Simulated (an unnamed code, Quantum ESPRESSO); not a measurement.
**SiC (001), zinc blende: a film clamped to its substrate**

A thin film takes the in-plane lattice of its substrate and is free along the normal. How do the free axis and the stress follow the misfit? The strained cell has c along the film normal; unstrained it is a = 3.0609 Å, b = 3.0609 Å, c = 4.3287 Å, α = 90.00°, β = 90.00°, γ = 90.00°, with 4 atoms.

Calculated with Quantum ESPRESSO 7.5, LDA, GBRV 1.5 ultrasoft potentials, cutoff 680 eV, Fermi–Dirac smearing 0.02 eV, k-mesh 9×9×7, no spin polarisation, no spin-orbit coupling.

Relaxed positions at 0 %:

```csv
atom,x,y,z
Si,0.0000,0.0000,0.0000
Si,0.5000,0.5000,0.5000
C,0.5000,0.0000,0.7500
C,0.0000,0.5000,0.2500
```

| ε∥ (%) | a (Å) | c (Å) | ε⊥ (%) | σ (GPa, tension positive) |
| --- | --- | --- | --- | --- |
| −3 | 2.9690 | 4.4167 | 2.033 | −14.82 |
| −2 | 2.9996 | 4.3881 | 1.371 | −9.54 |
| −1 | 3.0303 | 4.3587 | 0.693 | −4.61 |
| 0 | 3.0609 | 4.3287 | 0.000 | 0.00 |
| 1 | 3.0915 | 4.2977 | −0.717 | 4.30 |
| 3 | 3.1527 | 4.2334 | −2.201 | 12.07 |

**Question.** A film of this kind shows the reflection with d = c/4 at 2θ = 92.485° (Cu Kα1, λ = 1.5406 Å). What are its in-plane strain and stress?

Least squares with y = y0 + y1 ε + y2 ε² (ε in %) gives ε⊥ = −0.002 + (−0.7055) ε + (−0.0091) ε² and σ = 0.00 + (4.477) ε + (−0.153) ε² GPa. The linear terms put the ratio of free to applied strain at −0.705 and the biaxial modulus at 448 GPa.

Bragg's law gives c = 4λ/(2 sin θ) = 4.2660 Å, so ε⊥ = −1.450 %. Solving the quadratic for the root near zero gives ε∥ = 2.00 % and σ = 8.35 GPa. The run was made at +2 % and its stress is 8.32 GPa.

For a cubic crystal strained in (001), ε⊥/ε∥ = −R with R = 2C12/C11, the modulus is C11 + C12 − 2C12²/C11 = C11(1 + R/2 − R²/2), so C11 = 406 GPa and C12 = 143 GPa.

The negative ε² term means that the crystal stiffens in compression and softens in tension.

The same fit over all rows at other levels or in other programs gives the strain ratio = −0.701 with PBEsol (Quantum ESPRESSO, PseudoDojo), −0.706 with PBEsol (Quantum ESPRESSO, GBRV) and −0.708 with PBEsol (unnamed code).

Wall times in the study that this comes from, which may hold more runs than are used here (SiC), on shared hosts:

| program | run | level | atoms | k-mesh | cutoff | hardware | runs | wall time |
| --- | --- | --- | --- | --- | --- | --- | --- | --- |
| unnamed code | cell relaxation | PBEsol | 2 | 11×11×11 | 600 eV | 8 threads of Arm Neoverse V1 | 1 | 1.6 s |
| unnamed code | cell relaxation and bands | PBEsol | 4 | 9×9×6 | 600 eV | 8 threads of Arm Neoverse V1 | 7 | 4.3 to 6.4 s each |

[Logs are printed without paths, hosts, clocks, repeated set-up lines and the standing remarks that a program may print on its own settings, such as how far it seeks lower states.]
